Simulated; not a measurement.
## How fast states decay through CaIn2PbI6

Wanted: the relaxed cell of CaIn2PbI6, its band edges and its decay constants. It is built by putting Pb for part of the Ca in the CaInI3 structure of space group Cmcm, with the volume rescaled by atomic radii. The parent structure comes from the Materials Project.

Program: an electronic-structure code. Level of theory: r2SCAN DFT, plane waves, PAW files, in the first sound run; inputs show where later runs differ. Results are calculated unless marked as measured.

The structure was built from a prototype and need not be the compound's stable phase.

## 1. Set-up

The structure is monoclinic, space group C2/m (No. 12). The conventional cell has a = 14.939 Å, b = 4.559 Å, c = 11.574 Å, α = 90.00°, β = 90.00°, γ = 90.00°. Ca has 6 I at 3.13 Å nearest. Nearest to Pb lie 6 I at 3.13 Å. Nearest to In lie 6 I at 3.43 to 3.61 Å. Nearest to I lie 2 Ca at 3.13 Å and 2 In at 3.61 Å. I has 2 Pb at 3.13 Å and 2 In at 3.61 Å nearest. I has 1 Ca at 3.13 Å and 1 Pb at 3.13 Å and 2 In at 3.43 Å nearest. It derives from CaInI3. Pb for part of the Ca in the CaInI3 structure of space group Cmcm. Farther neighbours and most contacts between anions are not listed.

## 2. Cell and atoms at rest

The substituted atoms don't fit the parent's cell, so cell and atoms relax together. A small smearing keeps the run stable in case the gap closes on the way.

The input, input.yaml:

```yaml
crystal:
  lattice:
    - [2.2795344009, -7.4694256321, 0.0]
    - [2.2795344009, 7.4694256321, 0.0]
    - [0.0, 0.0, 11.574351127]
  atoms:
    - { symbol: Ca, position: [0.0, 0.0, 0.0] }
    - { symbol: Pb, position: [0.0, 0.0, 0.5] }
    - { symbol: In, position: [0.248316, 0.751684, 0.25] }
    - { symbol: In, position: [0.751684, 0.248316, 0.75] }
    - { symbol: I, position: [0.637222, 0.362778, 0.055355] }
    - { symbol: I, position: [0.362778, 0.637222, 0.944645] }
    - { symbol: I, position: [0.362778, 0.637222, 0.555355] }
    - { symbol: I, position: [0.637222, 0.362778, 0.444645] }
    - { symbol: I, position: [0.919997, 0.080003, 0.25] }
    - { symbol: I, position: [0.080003, 0.919997, 0.75] }
kpoints:
  mp_grid: { grid: [6, 6, 2] }
scf:
  occupations: { method: gaussian, width: 0.03 }
hamiltonian:
  xc: r2scan
output:
  forces: true
  stress: true
relax:
  f_tol: 0.02
  max_steps: 60
  cell: {}
```

Started as:

```console
$ dft run input.yaml --threads 2 --pin off --max-ram 4096MiB --backend cpu --events-out ev --progress --plain --runs-dir out
```

Numbers of over 12 decimals in the logs are rounded to 6 here.

The log of the run:

```text
Engine: dft, aarch64-unknown-linux-gnu
Pseudopotentials: kind: paw
Pseudopotential: Ca, paw, valence charge 10, recommended cutoff 500 eV (meta_gga), Ca.paw
Pseudopotential: Pb, paw, valence charge 14, recommended cutoff 500 eV (meta_gga), Pb.paw
Pseudopotential: In, paw, valence charge 13, recommended cutoff 500 eV (meta_gga), In.paw
Pseudopotential: I, paw, valence charge 17, recommended cutoff 500 eV (meta_gga), I.paw
Functional definition: r2SCAN
  parameter k0 = 0.174
  parameter k1 = 0.065
  parameter a1 = 4.9479
  exchange = r2scan_x(k0 = k0, k1 = k1, a1 = a1)
  correlation = r2scan_c
Crystal: 10 atoms, lattice volume = 394.149 Å³
Basis set: ecut = 500 eV, 10017 PW (Γ), exchange–correlation on 240×240×360 points (64 copies of the dense FFT grid, shifted against one another)
Bands: 92, of which v1, the nominal top of the filled ones, is band 76 counted from 1 (75 counted from 0)
Symmetry: 4 space group operations
Space group: C2/m (ITA 12), of the structure as read, at distance tolerance 7.3e-5 Å
k-points: 26 of 72
Non-local potential: Ca, projectors of the file, l = 0: 3, l = 1: 2, l = 2: 2
Non-local potential: Pb, projectors of the file, l = 0: 2, l = 1: 2, l = 2: 2, l = 3: 2
Non-local potential: In, projectors of the file, l = 0: 2, l = 1: 2, l = 2: 2, l = 3: 2
Non-local potential: I, projectors of the file, l = 0: 2, l = 1: 2, l = 2: 2, l = 3: 2
PAW form: soft (Blöchl's): semilocal exchange-correlation on the pseudo side does not see the compensation charge
PAW frozen core: Ca, regenerated for the run's functional (the file was generated under x = pbe(κ = 0.804, μ = 0.219515), c = pbe(β = 0.066725))
PAW frozen core: Pb, regenerated for the run's functional (the file was generated under x = pbe(κ = 0.804, μ = 0.219515), c = pbe(β = 0.066725))
PAW frozen core: In, regenerated for the run's functional (the file was generated under x = pbe(κ = 0.804, μ = 0.219515), c = pbe(β = 0.066725))
PAW frozen core: I, regenerated for the run's functional (the file was generated under x = pbe(κ = 0.804, μ = 0.219515), c = pbe(β = 0.066725))
PAW one-centre angular grid: Ca, 302 points (default); XC on 160 Gauss nodes
PAW one-centre angular grid: Pb, 590 points (default); XC on 160 Gauss nodes
PAW one-centre angular grid: In, 590 points (default); XC on 289 of its mesh's 2783 points in the sphere
PAW one-centre angular grid: I, 590 points (default); XC on 160 Gauss nodes
Initial density: superposition of atomic densities (neutral atoms: chi_scale 0, normalization atom), corrected by the library's trained network
Initial wavefunctions: pseudopotential atomic-orbital guess
Functional: x = r2scan, c = r2scan; τ floored in thin density (d = 2e-4 eV/Å³)
SCF iter   1: F=—  HF=-70144.055257 eV  |F-HF|=—  |Δ(HF+E_count)|=         —  Δρ=3.81e-3  dr2=6.40e-2  dr2_τ=6.04e-3  ethr=1.77e-3  ⟨swp⟩=10.7  Hψ=12440  notcnv=0  defer=21
preconditioner: auto → Resta (q_TF=auto, 2.328 Å⁻¹)  ε∞=2.8  [insulator: Δε(μ)=2.401 eV  Ē_g=12.953 eV  σ=0.030 eV  W_gap=1.00  n_scr=80 (ndim 8)  ℏωp=17.1 eV  f_vac=0.059  D(μ)=0.00/eV (n_scr^D=0)  ε∞_Penn≈2.8]
SCF iter   2: F=—  HF=-70144.095821 eV  |F-HF|=—  |Δ(HF+E_count)|=   4.06e-2  Δρ=1.66e-3  dr2=1.21e-2  dr2_τ=3.65e-4  ethr=4.21e-5  ⟨swp⟩=3.2  Hψ=4579  notcnv=0  defer=245
SCF iter   3: F=—  HF=-70144.095155 eV  |F-HF|=—  |Δ(HF+E_count)|=   6.66e-4  Δρ=4.59e-4  dr2=1.15e-3  dr2_τ=6.48e-5  ethr=7.94e-6  ⟨swp⟩=2.2  Hψ=4057  notcnv=0  defer=141
automatic band count: iteration 3 solves 88 bands in place of 92: the levels show a gap, and the empty bands left out lie too high to hold charge; the band table lists the bands solved (type scf.n_extra_bands for more)
SCF iter   4: F=—  HF=-70144.095376 eV  |F-HF|=—  |Δ(HF+E_count)|=   2.21e-4  Δρ=1.69e-4  dr2=1.07e-4  dr2_τ=5.79e-6  ethr=7.57e-7  ⟨swp⟩=2.0  Hψ=3317  notcnv=0  defer=141
SCF iter   5: F=—  HF=-70144.095427 eV  |F-HF|=—  |Δ(HF+E_count)|=   5.18e-5  Δρ=4.56e-5  dr2=9.04e-6  dr2_τ=3.79e-7  ethr=7.04e-8  ⟨swp⟩=2.4  Hψ=3796  notcnv=0  defer=141
SCF iter   6: F=—  HF=-70144.095448 eV  |F-HF|=—  |Δ(HF+E_count)|=   2.09e-5  Δρ=1.29e-5  dr2=1.55e-6  dr2_τ=7.01e-8  ethr=5.95e-9  ⟨swp⟩=2.0  Hψ=3163  notcnv=0  defer=141
SCF iter   7: F=—  HF=-70144.095448 eV  |F-HF|=—  |Δ(HF+E_count)|=   1.69e-8  Δρ=4.38e-6  dr2=1.16e-7  dr2_τ=3.43e-9  ethr=1.02e-9  ⟨swp⟩=2.3  Hψ=3125  notcnv=0  defer=141
SCF iter   8: F=-70144.095448 eV  HF=-70144.095448 eV  |F-HF|=9.90e-10  |Δ(HF+E_count)|=   8.47e-8  Δρ=1.47e-6  dr2=1.12e-8  dr2_τ=3.28e-10  ethr=6.58e-11  ⟨swp⟩=5.0  Hψ=7570  notcnv=0
SCF 1 converged in 8 iterations: F = -70144.095448 eV  dr2 = 1.12e-8
  greatest PAW one-centre occupation: 0.999 electrons in one spin orbital (limit 2), on the I atom at site 7 (counted from 0), in its partial waves of l = 2
relax step   1: F+E_penalty+E_count = -70144.09544848 eV  Δ(F+E_penalty+E_count) = +0.000e0 eV  max|allowed force component| = 5.366e-1 eV/Å  Δτ_max = 0.0000 Å  P = +1.207 GPa  Ω = 394.149 Å³  (8 SCF iters, dr2 threshold 1.00e-7 eV, accepted)
Crystal: 10 atoms, lattice volume = 408.112 Å³
Basis set: ecut = 500 eV, 10389 PW (Γ), exchange–correlation on 240×240×360 points (64 copies of the dense FFT grid, shifted against one another)
Initial density: handed on by an earlier stage of this run
Initial wavefunctions: those handed on with the density
iter 1 solved again at ethr=1.39e-4 eV; its pass at ethr=3.10e-3 eV (dr2=2.12e-1 eV) is discarded
SCF iter   1: F=—  HF=-70143.397825 eV  |F-HF|=—  |Δ(HF+E_count)|=         —  Δρ=5.45e-3  dr2=2.17e-1  dr2_τ=8.66e-1  ethr=1.39e-4  ⟨swp⟩=2.8  Hψ=12015  notcnv=0
automatic band count: iteration 1 solves 88 bands in place of 92: the levels show a gap, and the empty bands left out lie too high to hold charge; the band table lists the bands solved (type scf.n_extra_bands for more)
preconditioner: auto → Resta (q_TF=auto, 2.314 Å⁻¹)  ε∞=2.9  [insulator: Δε(μ)=2.333 eV  Ē_g=12.247 eV  σ=0.030 eV  W_gap=1.00  n_scr=86 (ndim 8)  ℏωp=16.8 eV  f_vac=0.072  D(μ)=0.00/eV (n_scr^D=0)  ε∞_Penn≈2.9]
SCF iter   2: F=—  HF=-70144.202423 eV  |F-HF|=—  |Δ(HF+E_count)|=   8.05e-1  Δρ=2.12e-3  dr2=3.43e-2  dr2_τ=1.60e-3  ethr=1.39e-4  ⟨swp⟩=4.5  Hψ=4197  notcnv=0
SCF iter   3: F=—  HF=-70144.198128 eV  |F-HF|=—  |Δ(HF+E_count)|=   4.30e-3  Δρ=1.23e-3  dr2=6.61e-3  dr2_τ=8.17e-5  ethr=2.26e-5  ⟨swp⟩=3.4  Hψ=4355  notcnv=0  defer=149
SCF iter   4: F=—  HF=-70144.197473 eV  |F-HF|=—  |Δ(HF+E_count)|=   6.55e-4  Δρ=2.60e-4  dr2=2.94e-4  dr2_τ=1.65e-5  ethr=4.35e-6  ⟨swp⟩=2.1  Hψ=3005  notcnv=0  defer=149
[...]
SCF iter   2: F=—  HF=-70144.223421 eV  |F-HF|=—  |Δ(HF+E_count)|=   3.49e-2  Δρ=6.57e-4  dr2=1.69e-3  dr2_τ=7.59e-5  ethr=8.21e-6  ⟨swp⟩=3.0  Hψ=4439  notcnv=0
SCF iter   3: F=—  HF=-70144.223334 eV  |F-HF|=—  |Δ(HF+E_count)|=   8.67e-5  Δρ=3.59e-4  dr2=3.48e-4  dr2_τ=7.13e-6  ethr=1.11e-6  ⟨swp⟩=2.0  Hψ=3226  notcnv=0
SCF iter   4: F=—  HF=-70144.223371 eV  |F-HF|=—  |Δ(HF+E_count)|=   3.73e-5  Δρ=5.63e-5  dr2=1.69e-5  dr2_τ=1.07e-6  ethr=2.29e-7  ⟨swp⟩=2.0  Hψ=2913  notcnv=0
SCF iter   5: F=—  HF=-70144.223378 eV  |F-HF|=—  |Δ(HF+E_count)|=   6.64e-6  Δρ=1.93e-5  dr2=1.85e-6  dr2_τ=6.94e-8  ethr=1.11e-8  ⟨swp⟩=2.0  Hψ=4264  notcnv=0
SCF iter   6: F=-70144.223379 eV  HF=-70144.223379 eV  |F-HF|=1.24e-9  |Δ(HF+E_count)|=   1.20e-6  Δρ=5.04e-6  dr2=1.40e-7  dr2_τ=1.08e-8  ethr=6.58e-10  ⟨swp⟩=5.0  Hψ=7570  notcnv=0
SCF 3 converged in 6 iterations: F = -70144.223379 eV  dr2 = 1.40e-7
relax step   3: F+E_penalty+E_count = -70144.22337911 eV  Δ(F+E_penalty+E_count) = -2.579e-2 eV  max|allowed force component| = 5.105e-2 eV/Å  Δτ_max = 0.0565 Å  P = +0.027 GPa  Ω = 408.216 Å³  energy of the carried Pulay correction = -1.717e-3 eV  (6 SCF iters, dr2 threshold 1.00e-6 eV, accepted)
[...]
relax step   4: F+E_penalty+E_count = -70144.23091243 eV  Δ(F+E_penalty+E_count) = -7.533e-3 eV  max|allowed force component| = 4.163e-2 eV/Å  Δτ_max = 0.0453 Å  P = +0.000 GPa  Ω = 410.339 Å³  energy of the carried Pulay correction = -1.971e-3 eV  (7 SCF iters, dr2 threshold 1.63e-7 eV, accepted)
[...]
relax step   5: F+E_penalty+E_count = -70144.23675911 eV  Δ(F+E_penalty+E_count) = -5.847e-3 eV  max|allowed force component| = 5.236e-2 eV/Å  Δτ_max = 0.1012 Å  P = +0.013 GPa  Ω = 411.814 Å³  energy of the carried Pulay correction = -2.147e-3 eV  (8 SCF iters, dr2 threshold 1.08e-7 eV, accepted)
[...]
relax step   6: F+E_penalty+E_count = -70144.23805172 eV  Δ(F+E_penalty+E_count) = -1.293e-3 eV  max|allowed force component| = 2.290e-2 eV/Å  Δτ_max = 0.0183 Å  P = -0.028 GPa  Ω = 412.509 Å³  energy of the carried Pulay correction = -2.229e-3 eV  (7 SCF iters, dr2 threshold 1.71e-7 eV, accepted)
[...]
relax step   7: F+E_penalty+E_count = -70144.23868165 eV  Δ(F+E_penalty+E_count) = -6.299e-4 eV  max|allowed force component| = 5.817e-3 eV/Å  Δτ_max = 0.0091 Å  P = -0.002 GPa  Ω = 411.518 Å³  energy of the carried Pulay correction = -2.112e-3 eV  (6 SCF iters, dr2 threshold 3.28e-8 eV, accepted)
Initial wavefunctions: pseudopotential atomic-orbital guess (no wavefunctions were taken with the density)
iter 1 solved again at ethr=1.17e-6 eV; its pass at ethr=3.10e-3 eV (dr2=1.78e-3 eV) is discarded
SCF iter   1: F=—  HF=-70144.239415 eV  |F-HF|=—  |Δ(HF+E_count)|=         —  Δρ=1.66e-4  dr2=3.44e-6  dr2_τ=7.81e-6  ethr=1.17e-6  ⟨swp⟩=3.5  Hψ=18000  notcnv=0
eigensolver tolerance schedule: the retry pair's looser diagonalisation over-reported the residual by 516.98 of it (diagonalisation noise at 0.24 of the residual, at the tolerance the schedule requests for it); recorded, not acted on — ethr = c·dr2/N_el stays at c = 1.0e-1
preconditioner: auto → Resta (q_TF=auto, 2.311 Å⁻¹)  ε∞=2.7  [insulator: Δε(μ)=2.405 eV  Ē_g=12.762 eV  σ=0.030 eV  W_gap=1.00  n_scr=84 (ndim 8)  ℏωp=16.8 eV  f_vac=0.075  D(μ)=0.00/eV (n_scr^D=0)  ε∞_Penn≈2.7]
SCF iter   2: F=—  HF=-70144.241065 eV  |F-HF|=—  |Δ(HF+E_count)|=   1.65e-3  Δρ=8.42e-5  dr2=8.75e-7  dr2_τ=9.71e-6  ethr=2.26e-9  ⟨swp⟩=3.0  Hψ=4065  notcnv=0
SCF iter   3: F=—  HF=-70144.241308 eV  |F-HF|=—  |Δ(HF+E_count)|=   2.42e-4  Δρ=4.79e-6  dr2=4.88e-8  dr2_τ=2.22e-8  ethr=5.76e-10  ⟨swp⟩=2.2  Hψ=3995  notcnv=0
SCF iter   4: F=—  HF=-70144.241308 eV  |F-HF|=—  |Δ(HF+E_count)|=   5.48e-7  Δρ=1.19e-6  dr2=4.38e-9  dr2_τ=4.65e-10  ethr=3.21e-11  ⟨swp⟩=3.0  Hψ=4989  notcnv=0
SCF iter   5: F=—  HF=-70144.241308 eV  |F-HF|=—  |Δ(HF+E_count)|=   9.55e-9  Δρ=2.71e-7  dr2=3.95e-10  dr2_τ=4.21e-11  ethr=2.88e-12  ⟨swp⟩=2.0  Hψ=3484  notcnv=0
SCF iter   6: F=-70144.241308 eV  HF=-70144.241308 eV  |F-HF|=0.00e0  |Δ(HF+E_count)|=  5.24e-10  Δρ=9.09e-8  dr2=5.17e-11  dr2_τ=3.01e-12  ethr=1.00e-12  ⟨swp⟩=5.0  Hψ=7965  notcnv=0
SCF 8 converged in 6 iterations: F = -70144.241308 eV  dr2 = 5.17e-11
relax step   8: F+E_penalty+E_count = -70144.24130814 eV  Δ(F+E_penalty+E_count) = -2.626e-3 eV  max|allowed force component| = 5.896e-3 eV/Å  Δτ_max = 0.0000 Å  P = +0.002 GPa  Ω = 411.518 Å³  stress off target by 1.47e-2 GPa  SCF on the basis re-selected at this cell (its energy is not comparable with the rows above)  (6 SCF iters)
basis re-selected at this cell: Δ(F+E_penalty+E_count) = -2.626e-3 eV, ΔP = +0.004 GPa vs the last step (what re-selecting the basis moved, of the pressure what is left beyond the Pulay correction that the steps carried, after the strain that the cell walked since its last selection, with what the two solves' SCF thresholds leave and, on support functions, any second-order correction that the steps lacked; it is no m [...]
SCF converged after 6 iterations
Free energy (F): -70144.241308 eV
Harris-Foulkes:  -70144.241308 eV  (|F-HF|=0.00e0)
Internal energy: -70144.241308 eV  (E = F + TS)
E sigma→0 (E₀):  -70144.241308 eV
Fermi energy:    5.938705 eV
--- Per-component energies (eV) ---
  E_band       = -2885.358365
  E_kinetic    = 2168.270332
  E_local      = -17125.683500  (includes V_loc(G=0)·N_el)
  E_nonlocal   = 602.831854
  E_hartree    = 8171.417623
  E_xc         = -1473.603820
  E_vxc        = -1390.758228  (∫ρ·V_xc dr)
  E_paw        = -48682.349753  (= ΣΔE_a)
  E_vpaw       = -3569.319920  (= ΣTr[D̂ρ^β])
  E_aug_tail   = -0.000142  (compensation charges beyond the density's cutoff)
  E_vtau       = 86.466250  (kinetic-family band-sum trace: ∫τ·v_τ [+ j·A + Jᵃ·Aᵃ] dr)
  E_ewald      = -13808.238148
  E_core_change = 3.114247  (= ΣΔE_core)
  E_smearing   = -0.000000  (= −TS)
  E_closure    = -0.000000  (closes the sum)
  Σ components = -70144.241308   (vs F -70144.241308, Δ=0.00e0)
--- Forces (eV/Å), atoms counted from 1 ---
  atom   1  Ca     0.00000000     0.00000000     0.00000000
  atom   2  Pb     0.00000000     0.00000000     0.00000000
  atom   3  In     0.00000000     0.00223040    -0.00099576
  atom   4  In     0.00000000    -0.00223040     0.00099576
  atom   5  I      0.00000000     0.00589612    -0.00053341
  atom   6  I      0.00000000    -0.00589612     0.00053341
  atom   7  I      0.00000000     0.00080045    -0.00225615
  atom   8  I      0.00000000    -0.00080045     0.00225615
  atom   9  I      0.00000000     0.00066487     0.00086829
  atom  10  I      0.00000000    -0.00066487    -0.00086829
  max |Σ_I F_I| component: 1.08e-19 eV/Å
--- Stress (GPa, compression-positive) ---
       -0.008956       0.000000       0.000000
        0.000000       0.002255      -0.003428
        0.000000      -0.003428       0.013800
  P = ⅓ Tr σ = 0.0024 GPa (0.024 kbar)
--- Relaxed structure (7 steps of the walk, 7 accepted, 1 SCFs on fresh bases) ---
  F+E_penalty+E_count = -70144.24130814 eV   max|allowed force component| = 5.896e-3 eV/Å   (the final SCF, on the basis selected at the relaxed cell)
  cell:  # Å, volume = 411.5180 Å³
    - [2.302173, -7.587488, 0.201456]
    - [2.302173, 7.587488, -0.201456]
    - [0.0, -0.312169, 11.787681]
  atoms:
    - { symbol: Ca, position: [0, 0, 0] }
    - { symbol: Pb, position: [0.0, 0.0, 0.5] }
    - { symbol: In, position: [0.256359, 0.743641, 0.235176] }
    - { symbol: In, position: [0.743641, 0.256359, 0.764824] }
    - { symbol: I, position: [0.635099, 0.364901, 0.047995] }
    - { symbol: I, position: [0.364901, 0.635099, 0.952005] }
    - { symbol: I, position: [0.356963, 0.643037, 0.568059] }
    - { symbol: I, position: [0.643037, 0.356963, 0.431941] }
    - { symbol: I, position: [0.920381, 0.079619, 0.249915] }
    - { symbol: I, position: [0.079619, 0.920381, 0.750085] }
```

Wall time 6 min (2 threads of Arm Neoverse V2, shared host); peak memory 2.6 GiB.

The steps of the relaxation:

```
step  energy less that of the first step (eV)  largest force component (eV/Å)  pressure (GPa)  volume (Å³)
   1                                   0.0000                          0.5366            1.21       394.15
   2                                  -0.1021                          0.2670           -0.09       408.11
   3                                  -0.1279                          0.0510            0.03       408.22
   4                                  -0.1355                          0.0416            0.00       410.34
   5                                  -0.1413                          0.0524            0.01       411.81
   6                                  -0.1426                          0.0229           -0.03       412.51
   7                                  -0.1432                          0.0058            0.00       411.52
  8*                                  -0.1459                          0.0059            0.00       411.52
```

Relaxation steps marked * repeat the geometry before them on a plane-wave basis chosen anew for their cell, so energy and pressure can jump there.

The run keeps the 4 symmetry operations that it works with, so distortions that break them were not tested.

```
     cell as run  before   after  change
           a (Å)   7.810   7.932  +1.6 %
           b (Å)   7.810   7.932  +1.6 %
           c (Å)  11.574  11.792  +1.9 %
           α (°)   90.00   92.91  +3.2 %
           β (°)   90.00   87.09  -3.2 %
           γ (°)  146.06  146.25  +0.1 %
volume (Å³/atom)   39.41   41.15  +4.4 %
```

The atoms that moved most (Å, as changes of fractional coordinates times the final cell):

```
atom     dx      dy      dz  length
 In4  0.000   0.117   0.171   0.208
 In3  0.000  -0.117  -0.171   0.208
  I7  0.000   0.084   0.147   0.170
  I8  0.000  -0.084  -0.147   0.170
  I5  0.000   0.035  -0.088   0.094
  I6  0.000  -0.035   0.088   0.094
 I10  0.000   0.006   0.001   0.006
  I9  0.000  -0.006  -0.001   0.006
```

This step gave:

* free energy: -70144.2413 eV
* Fermi energy: 5.939 eV
* pressure: 0.002366 GPa

The largest force component on a free atom ends at 0.0059 eV/Å.

(Part 1 of 3 ends here.)

[Logs are printed without paths, hosts, clocks, repeated set-up lines and the standing remarks that a program may print on its own settings, such as how far it seeks lower states.]

[Hosts, paths, dates, database ids (printed as entryN), source tags and the programs' standing remarks are cut or masked in the printed files.]
